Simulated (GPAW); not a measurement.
```
! title: As K-edge XANES of zinc-blende (GaAs)₁₋ₓ(AlAs)ₓ at x = 0.75
! method: X-ray absorption from dipole matrix elements to empty bands, plane-wave PAW PBE (and 2 further levels or steps)
! program: GPAW 26.7.0
! settings of one run: absorber element As, edge K, core hole XCH, cutoff 400 eV, 3×3×3 k-mesh, smearing width 0.04 eV, charge keyword -1 e, hole distance 8.003 Å, k mesh spectrum 4×4×4, empty bands 185, core width tabulated 2.14 eV
! cost: 6 runs, 12 min in all on 4 MPI ranks of Intel Xeon Platinum 8488C (Sapphire Rapids), shared host (the runs of this entry)
! absorber and edge: As K, atom 2 of the ground-state input (counted from 1)
! surroundings: 3 Al at 2.44 Å and 1 Ga at 2.46 Å (tetrahedral)
! highest intensity below 24 eV: 4.2 eV above the zero, height 1.40
CELL_PARAMETERS angstrom
0.00000 5.65900 5.65900
5.65900 0.00000 5.65900
5.65900 5.65900 0.00000
ATOMIC_POSITIONS crystal
Ga 0.99982 0.00096 0.99947
As 0.12894 0.12391 0.12435
Al 0.99910 0.00038 0.49821
As 0.12409 0.12561 0.62283
Al 0.00164 0.49823 0.99869
As 0.12454 0.62397 0.12497
Al 0.00052 0.49971 0.49924
As 0.12344 0.62623 0.62444
Al 0.50341 0.00060 0.99938
As 0.62310 0.12735 0.12696
Al 0.49820 0.00048 0.50153
As 0.62507 0.12420 0.62512
Al 0.49870 0.50200 0.00035
As 0.62727 0.62610 0.12211
Ga 0.50044 0.50142 0.49919
As 0.62595 0.62608 0.62591
```

[Logs are printed without paths, hosts, clocks, repeated set-up lines and the standing remarks that a program may print on its own settings, such as how far it seeks lower states.]

[Hosts, paths, dates, database ids (printed as entryN), source tags and the programs' standing remarks are cut or masked in the printed files.]

[Lists of maxima count a maximum above −3 eV only where it reaches 4 % of the highest in the window and stands out from its surroundings by 2 % of it (1.5 % where it reaches 55 %); shoulders and weaker maxima are passed over, and of the rest the first, up to two pre-edge ones and the few strongest are named.]
